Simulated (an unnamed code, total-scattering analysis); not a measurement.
## Worked example: from partials to totals in As2S3

A simulated model of As2S3 at 800 K, fixed volume (mean pressure 1.2 GPa), from ab initio molecular dynamics with the unnamed code (PBE, plane waves, PAW set soft_1, Langevin thermostat, no spin, fixed volume). The average runs over 2.83 ps of 119 atoms, so shells between rare elements are rough. Mean temperature 841 K, largest m.s.d. 2.88 Å², energy drift -35 meV an atom (last third less first), Langevin friction 2 ps⁻¹; the first quarter of the run is discarded. Preparation: a classical melt of B48O71 with the elements renamed and the cell rescaled, then 1.6 ps at 1240 K with a cheaper basis and a friction of 10 ps⁻¹ (mean temperature of the first stage 1337 K), too short to forget the start in full. So short a stretch relaxes bonds and nearest shells but still remembers its start. It is a liquid. Its As–As bonds (1.0 per As) come largely from the quick preparation; the real material is better ordered chemically. The potential energy falls by 35 meV an atom from the first to the last third of the average, so the sample is relaxing or ordering and this is no equilibrium average. Atom fractions As 0.4034, S 0.5966; masses As 74.922, S 32.060 u; density 2.9000 g/cm³; coherent lengths As 6.58, S 2.847 fm. Faber–Ziman partials at a few Q:

| Q (Å⁻¹) | S As–S | S As–As | S S–S |
| --- | --- | --- | --- |
| 1.40 | 0.701 | 0.744 | 0.481 |
| 2.40 | 0.880 | 1.306 | 1.181 |
| 4.30 | 0.839 | 0.818 | 1.108 |

The pair function g(AsS), r in Å, every 0.06 Å up to its first minimum: 1.95 0.01, 2.01 0.09, 2.07 0.43, 2.13 1.29, 2.19 3.34, 2.25 4.70, 2.31 4.78, 2.37 3.81, 2.43 2.43, 2.49 1.53, 2.55 0.90, 2.61 0.54, 2.67 0.39, 2.73 0.28.

**Tasks.** (a) The number density. (b) The neutron weights. (c) The neutron S(Q) at the listed Q. (d) The Bhatia–Thornton terms S_NN and S_CC there. (e) The number of S around As.

(a) The mean mass is 0.4034×74.922 + 0.5966×32.060 = 49.350 u, so ρ₀ = 2.9000/(49.350 × 1.66054) = 0.03539 Å⁻³.

(b) ⟨b⟩ = 0.4034×6.58 + 0.5966×2.847 = 4.353 fm. The weight of a pair is ci cj bi bj (2 − δij)/⟨b⟩²: As–S 0.476, As–As 0.372, S–S 0.152; they sum to 1.000.

(c) S = 1 + Σ w (Sij − 1). At 1.40 Å⁻¹: 1 − 0.142 − 0.095 − 0.079 = 0.684; As–S pulls down most. At 2.40 Å⁻¹: 1 − 0.057 + 0.114 + 0.028 = 1.085; As–As pushes up most; As–S pulls down most. At 4.30 Å⁻¹: 1 − 0.077 − 0.068 + 0.016 = 0.871; S–S pushes up most; As–S pulls down most.

(d) S_NN = c₁²S₁₁ + c₂²S₂₂ + 2c₁c₂S₁₂ and S_CC = c₁c₂[1 + c₁c₂(S₁₁ + S₂₂ − 2S₁₂)], with 1 = As: 1.40 Å⁻¹: S_NN = 0.63, S_CC/(c₁c₂) = 0.96; 2.40 Å⁻¹: S_NN = 1.06, S_CC/(c₁c₂) = 1.17; 4.30 Å⁻¹: S_NN = 0.93, S_CC/(c₁c₂) = 1.06. A random mixture has S_CC/(c₁c₂) = 1; a value well above it means concentration waves of period 2π/Q: alternation near the main peak or below it, clustering toward Q = 0.

(e) n = 4πρ₀ c(S) Σ r² g Δr. The sum Σ r² g over the listed points is 133.1 Å², so n = 4π × 0.03539 × 0.5966 × 133.1 × 0.06 = 2.12; counting pairs in the frames up to 2.78 Å gives 2.13. By balance, each S has n c(As)/c(S) = 1.43 As.

Measured cost of this study's runs, whether or not they are used above (unnamed code, PBE, As48S71, 119 atoms, k-mesh 1×1×1), all on 1 × NVIDIA GB200 (shared by up to 3 runs) with 16 threads of Arm Neoverse V2, shared host:

| run | cutoff | wall time |
| --- | --- | --- |
| dynamics of 527 steps | 320 eV | 6.9 min |
| dynamics of 1252 steps | 420 eV | 20 min |
